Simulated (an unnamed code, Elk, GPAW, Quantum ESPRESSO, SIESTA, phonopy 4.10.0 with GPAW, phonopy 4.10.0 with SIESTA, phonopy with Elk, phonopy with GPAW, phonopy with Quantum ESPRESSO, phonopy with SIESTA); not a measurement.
# SrSi3 (Pm-3m): frozen phonons in the unit cell, part 2 of 3

Aim: the zone-centre modes of SrSi3 (Pm-3m) from the forces on displaced atoms, in more than one program.

Quantum ESPRESSO 7.5; DFT PBE, scalar-relativistic, plane waves, JTH PAW pseudopotentials (first level; the others are named where they enter).

So far, highest optical zone-centre mode (no LO-TO term) (cm⁻¹): step 5 (force constants by phonopy, Quantum ESPRESSO PBE (own cell)) 259.

The structure was built from a prototype and need not be the compound's stable phase.

### Step 7. Displaced cells, GPAW PBE (own cell)

Level of this step: DFT PBE, scalar-relativistic, plane waves, GPAW PAW setups (GPAW).

forces.py reads:

```python
import os
import numpy as np
from ase.io import read, write
from gpaw import GPAW, PW, FermiDirac
from glob import glob
from ase.parallel import parprint, world

def calculator(label):
    return GPAW(mode=PW(500), xc='PBE', kpts={'size': (10, 10, 10), 'gamma': True}, occupations=FermiDirac(0.1),
                convergence={'forces': 1e-4, 'density': 1e-7}, maxiter=200, txt=label + '.txt')

forces = []
for name in sorted(glob('POSCAR-*')):
    atoms = read(name, format='vasp')
    atoms.calc = calculator(name.replace('POSCAR', 'disp'))
    forces.append(atoms.get_forces())
    parprint(name, 'energy', round(atoms.get_potential_energy(), 6), 'eV  largest force', round(float(abs(forces[-1]).max()), 5), 'eV/A', flush=True)
if world.rank == 0:
    np.save('forces.npy', np.array(forces))
```

POSCAR reads:

```
Sr Si
 1.0000000000000000
     4.3229138999999979    0.0000000000000000    0.0000000000000000
     0.0000000000000000    4.3229138999999979    0.0000000000000000
     0.0000000000000000    0.0000000000000000    4.3229138999999979
 Sr  Si 
   1   3
Direct
  0.0000000000000000  0.0000000000000000  0.0000000000000000
  0.0000000000000000  0.5000000000000000  0.5000000000000000
  0.5000000000000000  0.0000000000000000  0.5000000000000000
  0.5000000000000000  0.5000000000000000  0.0000000000000000
```

displace.py reads:

```python
import phonopy
from phonopy.interface.calculator import read_crystal_structure, write_supercells_with_displacements

cell, info = read_crystal_structure('POSCAR', interface_mode='vasp')
ph = phonopy.Phonopy(cell, supercell_matrix=[1, 1, 1], primitive_matrix='P')
ph.generate_displacements(distance=0.02)
write_supercells_with_displacements('vasp', ph.supercell, ph.supercells_with_displacements)
ph.save('phonopy_disp.yaml')
print(len(ph.supercells_with_displacements), 'displaced supercells of', len(ph.supercell), 'atoms')
```

Launch:

```sh
$ python displace.py
$ mpirun -n 2 gpaw python forces.py
```

The program printed:

```text
POSCAR-001 energy -16.997769 eV  largest force 0.17556 eV/A
POSCAR-002 energy -16.99965 eV  largest force 0.06705 eV/A
```

Numbers from this step:

```yaml
net_force_left_over_by_displaced_cell: 0, 0 eV/Å
```

The largest force components lie between 0.067 and 0.18 eV/Å.

### Step 8. From forces to phonons, GPAW PBE (own cell)

phonons.py reads:

```python
import numpy as np
import phonopy

ph = phonopy.load('phonopy_disp.yaml', produce_fc=False, is_nac=False)
f = np.load('forces.npy')
ph.forces = f - f.mean(axis=1, keepdims=True)
ph.produce_force_constants()
ph.symmetrize_force_constants()
ph.run_qpoints([[0, 0, 0]])
print('THz', np.round(ph.qpoints.frequencies[0], 3))
ph.set_irreps([0, 0, 0], degeneracy_tolerance=0.05)
ph.show_irreps()
```

Launch:

```sh
$ python phonons.py
```

The program printed:

```text
THz [-6.833 -6.833 -6.833 -0.    -0.    -0.     5.698  5.698  5.698  7.752
  7.752  7.752]

-------------------------------
  Irreducible representations
-------------------------------
q-point: [0. 0. 0.]
Point group: m-3m
Point group at q-point: m-3m

Original rotation matrices:

     1         2         3         4         5         6
 --------  --------  --------  --------  --------  --------
  1  0  0  -1  0  0   0 -1  0   0  1  0  -1  0  0   1  0  0
  0  1  0   0 -1  0   1  0  0  -1  0  0   0 -1  0   0  1  0
  0  0  1   0  0 -1   0  0  1   0  0 -1   0  0  1   0  0 -1

     7         8         9        10        11        12
 --------  --------  --------  --------  --------  --------
  0  1  0   0 -1  0   1  0  0  -1  0  0   0 -1  0   0  1  0
 -1  0  0   1  0  0   0 -1  0   0  1  0  -1  0  0   1  0  0
  0  0  1   0  0 -1   0  0 -1   0  0  1   0  0 -1   0  0  1

    13        14        15        16        17        18
 --------  --------  --------  --------  --------  --------
 -1  0  0   1  0  0   0  1  0   0 -1  0   0  0  1   0  0 -1
  0  1  0   0 -1  0   1  0  0  -1  0  0   1  0  0  -1  0  0
  0  0 -1   0  0  1   0  0 -1   0  0  1   0  1  0   0 -1  0

    19        20        21        22        23        24
 --------  --------  --------  --------  --------  --------
  0  0  1   0  0 -1   0  0  1   0  0 -1   0  0  1   0  0 -1
  0 -1  0   0  1  0  -1  0  0   1  0  0   0  1  0   0 -1  0
  1  0  0  -1  0  0   0 -1  0   0  1  0  -1  0  0   1  0  0

    25        26        27        28        29        30
 --------  --------  --------  --------  --------  --------
  0  0 -1   0  0  1   0  0 -1   0  0  1   0  0 -1   0  0  1
  1  0  0  -1  0  0   0 -1  0   0  1  0  -1  0  0   1  0  0
  0 -1  0   0  1  0  -1  0  0   1  0  0   0  1  0   0 -1  0

    31        32        33        34        35        36
 --------  --------  --------  --------  --------  --------
  0  0 -1   0  0  1   0  1  0   0 -1  0   1  0  0  -1  0  0
[...]
37        38        39        40        41        42
 --------  --------  --------  --------  --------  --------
[...]
43        44        45        46        47        48
 --------  --------  --------  --------  --------  --------
[...]
Transformation matrix:

 1.000  0.000  0.000
 0.000  1.000  0.000
 0.000  0.000  1.000

Rotation matrices after transformation matrix:

     E         i        C4        S4       C4^2       sgh
 --------  --------  --------  --------  --------  --------
[...]
C4        S4       C4^2       sgh       C2        sgd
 --------  --------  --------  --------  --------  --------
[...]
C4^2       sgh       C2        sgd       C3        S6
 --------  --------  --------  --------  --------  --------
[...]
C2        sgd       C3        S6        C4        S4
 --------  --------  --------  --------  --------  --------
[...]
C3        S6        C2        sgd       C3        S6
 --------  --------  --------  --------  --------  --------
[...]
C4        S4        C3        S6        C4        S4
 --------  --------  --------  --------  --------  --------
[...]
0  1  0   0 -1  0   0  0  1   0  0 -1   0  0  1   0  0 -1
  1  0  0  -1  0  0   1  0  0  -1  0  0   0 -1  0   0  1  0

    C3        S6        C2        sgd       C3        S6
 --------  --------  --------  --------  --------  --------
  0 -1  0   0  1  0  -1  0  0   1  0  0   0 -1  0   0  1  0
  0  0  1   0  0 -1   0  0  1   0  0 -1   0  0 -1   0  0  1
 -1  0  0   1  0  0   0  1  0   0 -1  0   1  0  0  -1  0  0

    C2        sgd       C3        S6        C4        S4
 --------  --------  --------  --------  --------  --------
 -1  0  0   1  0  0   0  1  0   0 -1  0   1  0  0  -1  0  0
  0  0 -1   0  0  1   0  0 -1   0  0  1   0  0 -1   0  0  1
  0 -1  0   0  1  0  -1  0  0   1  0  0   0  1  0   0 -1  0

Character table:

  1 (  -6.833): T1u
    ( 3,   0.0) ( 3, 180.0) ( 1,   0.0) ( 1, 180.0) ( 1, 180.0) ( 1,   0.0)
    ( 1,   0.0) ( 1, 180.0) ( 1, 180.0) ( 1,   0.0) ( 1, 180.0) ( 1,   0.0)
    ( 1, 180.0) ( 1,   0.0) ( 1, 180.0) ( 1,   0.0) ( 0,   0.0) ( 0,   0.0)
    ( 1, 180.0) ( 1,   0.0) ( 0,   0.0) ( 0,   0.0) ( 1,   0.0) ( 1, 180.0)
    ( 0,   0.0) ( 0,   0.0) ( 1, 180.0) ( 1,   0.0) ( 0,   0.0) ( 0,   0.0)
    ( 1,   0.0) ( 1, 180.0) ( 0,   0.0) ( 0,   0.0) ( 1,   0.0) ( 1, 180.0)
    ( 0,   0.0) ( 0,   0.0) ( 1, 180.0) ( 1,   0.0) ( 0,   0.0) ( 0,   0.0)
    ( 1, 180.0) ( 1,   0.0) ( 0,   0.0) ( 0,   0.0) ( 1,   0.0) ( 1, 180.0)

  4 (  -0.000): T1u
    ( 3,   0.0) ( 3, 180.0) ( 1,   0.0) ( 1, 180.0) ( 1, 180.0) ( 1,   0.0)
    ( 1,   0.0) ( 1, 180.0) ( 1, 180.0) ( 1,   0.0) ( 1, 180.0) ( 1,   0.0)
    ( 1, 180.0) ( 1,   0.0) ( 1, 180.0) ( 1,   0.0) ( 0,   0.0) ( 0,   0.0)
    ( 1, 180.0) ( 1,   0.0) ( 0,   0.0) ( 0,   0.0) ( 1,   0.0) ( 1, 180.0)
    ( 0,   0.0) ( 0,   0.0) ( 1, 180.0) ( 1,   0.0) ( 0,   0.0) ( 0,   0.0)
    ( 1,   0.0) ( 1, 180.0) ( 0,   0.0) ( 0,   0.0) ( 1,   0.0) ( 1, 180.0)
    ( 0,   0.0) ( 0,   0.0) ( 1, 180.0) ( 1,   0.0) ( 0,   0.0) ( 0,   0.0)
    ( 1, 180.0) ( 1,   0.0) ( 0,   0.0) ( 0,   0.0) ( 1,   0.0) ( 1, 180.0)

  7 (   5.698): T2u
[...]
10 (   7.752): T1u
    ( 3,   0.0) ( 3, 180.0) ( 1,   0.0) ( 1, 180.0) ( 1, 180.0) ( 1,   0.0)
    ( 1,   0.0) ( 1, 180.0) ( 1, 180.0) ( 1,   0.0) ( 1, 180.0) ( 1,   0.0)
    ( 1, 180.0) ( 1,   0.0) ( 1, 180.0) ( 1,   0.0) ( 0,   0.0) ( 0,   0.0)
    ( 1, 180.0) ( 1,   0.0) ( 0,   0.0) ( 0,   0.0) ( 1,   0.0) ( 1, 180.0)
    ( 0,   0.0) ( 0,   0.0) ( 1, 180.0) ( 1,   0.0) ( 0,   0.0) ( 0,   0.0)
    ( 1,   0.0) ( 1, 180.0) ( 0,   0.0) ( 0,   0.0) ( 1,   0.0) ( 1, 180.0)
    ( 0,   0.0) ( 0,   0.0) ( 1, 180.0) ( 1,   0.0) ( 0,   0.0) ( 0,   0.0)
    ( 1, 180.0) ( 1,   0.0) ( 0,   0.0) ( 0,   0.0) ( 1,   0.0) ( 1, 180.0)
```

Worked out from the results:

```yaml
highest_optical_zone_centre_mode_no_lo_to_term: 258.6 cm⁻¹
lowest_optical_zone_centre_mode: -227.9 cm⁻¹
```

No LO-TO term; unit eigenvectors of the mass-weighted matrix. Modes at Γ, with each element's share of the kinetic energy (negative means imaginary):

```csv
mode,frequency (cm⁻¹),symmetry,Sr %,Si %
1,-227.9,T1u,5,95
2,-227.9,T1u,5,95
3,-227.9,T1u,5,95
4,0.0,T1u,51,49
5,0.0,T1u,51,49
6,0.0,T1u,51,49
7,190.1,T2u,0,100
8,190.1,T2u,0,100
9,190.1,T2u,0,100
10,258.6,T1u,44,56
11,258.6,T1u,44,56
12,258.6,T1u,44,56
```

The highest optical mode goes from 259.3 cm⁻¹ in the first level to 258.6 cm⁻¹, in a cell 0.9 % larger.

### Step 9. The two compared: Quantum ESPRESSO PBE JTH PAW 40 (own cell) and GPAW PBE 500 (own cell)

Modes are matched by rank at each shared wavevector, so modes of unlike symmetry can be paired where their order differs.

Numbers from this step:

```yaml
root_mean_square_difference: 0.93 cm⁻¹
largest_difference: 1.4 cm⁻¹
```

Mode numbers are those of the first run; the acoustic modes at Γ are left out. Frequencies side by side, by row:

```csv
q (reciprocal lattice),mode,Quantum ESPRESSO PBE JTH PAW 40 (own cell) (cm⁻¹),GPAW PBE 500 (own cell) (cm⁻¹)
0 0 0,1,-226.5,-227.9
0 0 0,2,-226.5,-227.9
0 0 0,3,-226.5,-227.9
0 0 0,7,189.9,190.1
0 0 0,8,189.9,190.1
0 0 0,9,189.9,190.1
0 0 0,10,259.3,258.6
0 0 0,11,259.3,258.6
0 0 0,12,259.3,258.6
```

The largest difference on the solved modes is 1.40 cm⁻¹, 0.54 % of the first level's highest frequency.

### Step 10. Displaced cells, SIESTA PBE TZP

Strictly confined atomic orbitals (TZP) keep the basis small; forces then carry an error of the basis and a ripple from the real-space grid.

This step: DFT PBE, numerical atomic orbitals (TZP), PseudoDojo norm-conserving pseudopotentials converted to PSML (SIESTA 5.4.2).

forces.py reads:

```python
import os
import numpy as np
from ase.io import read, write
from ase.units import Rydberg
from ase.calculators.siesta import Siesta
from ase.calculators.siesta.parameters import Species
from glob import glob

def calculator(label):
    return Siesta(label='siesta', directory=label, command='mpirun -n 2 siesta < PREFIX.fdf > PREFIX.out', xc='PBE', basis_set='TZP',
                  energy_shift=0.01 * Rydberg, mesh_cutoff=800 * Rydberg, spin='non-polarized', pseudo_path=os.path.abspath('pseudo'), symlink_pseudos=True,
                  species=[Species(symbol=e, basis_set='TZP', pseudopotential=e + '.psml') for e in ['Sr', 'Si']],
                  fdf_arguments={'kgrid.MonkhorstPack': ['10 0 0 0.0', '0 10 0 0.0', '0 0 10 0.0'], 'SCF.DM.Tolerance': 1e-6, 'MaxSCFIterations': 200, 'SCF.MustConverge': True,
                                 'ElectronicTemperature': '0.1 eV', 'SCF.Mixer.Weight': 0.2, 'SCF.Mixer.History': 8, 'Diag.ParallelOverK': True,
                                 'Grid.CellSampling': ['0.5 0.5 0.0', '0.5 0.0 0.5', '0.0 0.5 0.5']})

forces = []
for name in sorted(glob('POSCAR-*')):
    atoms = read(name, format='vasp')
    atoms.calc = calculator(name.replace('POSCAR', 'disp'))
    forces.append(atoms.get_forces())
    print(name, 'energy', round(atoms.get_potential_energy(), 6), 'eV  largest force', round(float(abs(forces[-1]).max()), 5), 'eV/A', flush=True)
np.save('forces.npy', np.array(forces))
```

POSCAR reads:

```
Sr Si
 1.0000000000000000
     4.3093196999999970    0.0000000000000000    0.0000000000000000
     0.0000000000000000    4.3093196999999970    0.0000000000000000
     0.0000000000000000    0.0000000000000000    4.3093196999999970
 Sr  Si 
   1   3
Direct
  0.0000000000000000  0.0000000000000000  0.0000000000000000
  0.0000000000000000  0.5000000000000000  0.5000000000000000
  0.5000000000000000  0.0000000000000000  0.5000000000000000
  0.5000000000000000  0.5000000000000000  0.0000000000000000
```

displace.py is that of step 7.

Launch:

```sh
$ python displace.py
$ python forces.py
```

The program printed:

```text
POSCAR-001 energy -1273.493022 eV  largest force 0.24474 eV/A
POSCAR-002 energy -1273.495495 eV  largest force 0.09063 eV/A
```

Numbers from this step:

| Quantity | Value |
| --- | --- |
| net force left over, by displaced cell | 4.00e-5, 2.00e-5 eV/Å |

The largest force components lie between 0.091 and 0.24 eV/Å.

### Step 11. Force constants by phonopy, SIESTA PBE TZP

phonons.py is that of step 8.

Launch:

```sh
$ python phonons.py
```

The program printed:

```text
THz [-6.974 -6.974 -6.974 -0.     0.     0.     6.759  6.759  6.759  9.116
  9.116  9.116]

-------------------------------
  Irreducible representations
-------------------------------
q-point: [0. 0. 0.]
Point group: m-3m
Point group at q-point: m-3m

Original rotation matrices:

     1         2         3         4         5         6
 --------  --------  --------  --------  --------  --------
  1  0  0  -1  0  0   0 -1  0   0  1  0  -1  0  0   1  0  0
  0  1  0   0 -1  0   1  0  0  -1  0  0   0 -1  0   0  1  0
  0  0  1   0  0 -1   0  0  1   0  0 -1   0  0  1   0  0 -1

     7         8         9        10        11        12
 --------  --------  --------  --------  --------  --------
[...]
13        14        15        16        17        18
 --------  --------  --------  --------  --------  --------
[...]
37        38        39        40        41        42
[...]
43        44        45        46        47        48
[...]
Transformation matrix:

 1.000  0.000  0.000
 0.000  1.000  0.000
 0.000  0.000  1.000
[...]
C4^2       sgh       C2        sgd       C3        S6
[...]
C2        sgd       C3        S6        C4        S4
[...]
C3        S6        C2        sgd       C3        S6
[...]
C4        S4        C3        S6        C4        S4
[...]
C3        S6        C2        sgd       C3        S6
 --------  --------  --------  --------  --------  --------
[...]
C2        sgd       C3        S6        C4        S4
 --------  --------  --------  --------  --------  --------
[...]
0  0 -1   0  0  1   0  0 -1   0  0  1   0  0 -1   0  0  1
  0 -1  0   0  1  0  -1  0  0   1  0  0   0  1  0   0 -1  0

Character table:

  1 (  -6.974): T1u
    ( 3,   0.0) ( 3, 180.0) ( 1,   0.0) ( 1, 180.0) ( 1, 180.0) ( 1,   0.0)
    ( 1,   0.0) ( 1, 180.0) ( 1, 180.0) ( 1,   0.0) ( 1, 180.0) ( 1,   0.0)
    ( 1, 180.0) ( 1,   0.0) ( 1, 180.0) ( 1,   0.0) ( 0,   0.0) ( 0,   0.0)
[...]
4 (  -0.000): T1u
[...]
7 (   6.759): T2u
[...]
10 (   9.116): T1u
[...]
( 0,   0.0) ( 0,   0.0) ( 1, 180.0) ( 1,   0.0) ( 0,   0.0) ( 0,   0.0)
    ( 1, 180.0) ( 1,   0.0) ( 0,   0.0) ( 0,   0.0) ( 1,   0.0) ( 1, 180.0)
```

Numbers from this step:

* highest optical zone-centre mode (no LO-TO term): 304.1 cm⁻¹
* lowest optical zone-centre mode: -232.6 cm⁻¹

No LO-TO term; unit eigenvectors of the mass-weighted matrix. The modes at Γ (shares of kinetic energy by element, %) (negative means imaginary):

```csv
mode,frequency (cm⁻¹),symmetry,Sr %,Si %
1,-232.6,T1u,5,95
2,-232.6,T1u,5,95
3,-232.6,T1u,5,95
4,0.0,T1u,51,49
5,0.0,T1u,51,49
6,0.0,T1u,51,49
7,225.5,T2u,0,100
8,225.5,T2u,0,100
9,225.5,T2u,0,100
10,304.1,T1u,44,56
11,304.1,T1u,44,56
12,304.1,T1u,44,56
```

Displacements in mode 3 (-232.6 cm⁻¹), the largest set to 1:
```
Sr1  0.00  0.07 -0.14
Si2  0.00  0.13 -0.28
Si3  0.00 -0.48 -0.28
Si4  0.00  0.13  1.00
```

Displacements in mode 11 (304.1 cm⁻¹), the largest set to 1:
```
Sr1  0.00  0.72 -0.23
Si2  0.00 -1.00  0.32
Si3  0.00 -0.25  0.32
Si4  0.00 -1.00  0.08
```

The highest optical mode goes from 259 cm⁻¹ in the first level to 304 cm⁻¹ in the same cell.

### Step 12. Side by side: Quantum ESPRESSO PBE JTH PAW 40 (own cell) and SIESTA PBE TZP

Worked out from the results:

| Item | Value |
| --- | --- |
| root-mean-square difference | 33.19 cm⁻¹ |
| largest difference | 44.74 cm⁻¹ |

Optical modes, paired by symmetry label. Frequencies side by side, by row:

```csv
q (reciprocal lattice),mode,Quantum ESPRESSO PBE JTH PAW 40 (own cell) (cm⁻¹),SIESTA PBE TZP (cm⁻¹)
0 0 0,1,-226.5,-232.6
0 0 0,2,-226.5,-232.6
0 0 0,3,-226.5,-232.6
0 0 0,7,189.9,225.5
0 0 0,8,189.9,225.5
0 0 0,9,189.9,225.5
0 0 0,10,259.3,304.1
0 0 0,11,259.3,304.1
0 0 0,12,259.3,304.1
```

The largest difference on the solved modes is 44.7 cm⁻¹, 17 % of the first level's highest frequency, on a mode that goes from 259 to 304 cm⁻¹.

### Step 13. Forces on displaced atoms, Elk PBE

An all-electron basis needs no pseudopotential; its forces carry a basis error. Each shift is made both ways, which removes forces left at rest.

This step: DFT PBE, all-electron LAPW, scalar-relativistic valence (Elk 11.2.3 (patched)).

forces.py reads:

```python
import os
import numpy as np
from ase.io import read, write
from ase.calculators.elk import ELK, ElkProfile
from glob import glob

def calculator(label):
    return ELK(profile=ElkProfile(command='elk', sppath=os.path.abspath('species') + '/'), directory=label, tasks=[0], xctype=20, ngridk=np.array((10, 10, 10)),
               rgkmax=8.0, gmaxvr=14.0, lmaxo=8, lmaxapw=10, stype=3, swidth=0.00367, epspot=1e-8, epsengy=1e-6, maxscl=200, mixtype=3, nempty=6)

forces = []
for name in sorted(glob('POSCAR-*')):
    atoms = read(name, format='vasp')
    atoms.calc = calculator(name.replace('POSCAR', 'disp'))
    forces.append(atoms.get_forces())
    print(name, 'energy', round(atoms.get_potential_energy(), 6), 'eV  largest force', round(float(abs(forces[-1]).max()), 5), 'eV/A', flush=True)
np.save('forces.npy', np.array(forces))
```

POSCAR is that of step 10.

displace.py: that of step 10 with these lines changed.

```diff
@@ -5,3 +5,3 @@
 ph = phonopy.Phonopy(cell, supercell_matrix=[1, 1, 1], primitive_matrix='P')
-ph.generate_displacements(distance=0.02)
+ph.generate_displacements(distance=0.03, is_plusminus=True)
 write_supercells_with_displacements('vasp', ph.supercell, ph.supercells_with_displacements)
```

Launch:

```sh
$ python displace.py
$ OMP_NUM_THREADS=2 python forces.py
```

The program printed:

```text
POSCAR-001 energy -110204.133754 eV  largest force 0.27842 eV/A
POSCAR-002 energy -110204.133743 eV  largest force 0.27839 eV/A
POSCAR-003 energy -110204.137957 eV  largest force 0.10635 eV/A
POSCAR-004 energy -110204.137982 eV  largest force 0.10633 eV/A
```

Worked out from the results:

- net force left over, by displaced cell: 0, 0, 0, 0 eV/Å

The largest force components lie between 0.11 and 0.28 eV/Å.

(Continued in part 3 of 3.)

[Host names and launcher messages were left out of these logs when they were recorded.]

[Logs are printed without paths, hosts, clocks, repeated set-up lines and the standing remarks that a program may print on its own settings, such as how far it seeks lower states.]

[Hosts, paths, dates, database ids (printed as entryN), source tags and the programs' standing remarks are cut or masked in the printed files.]
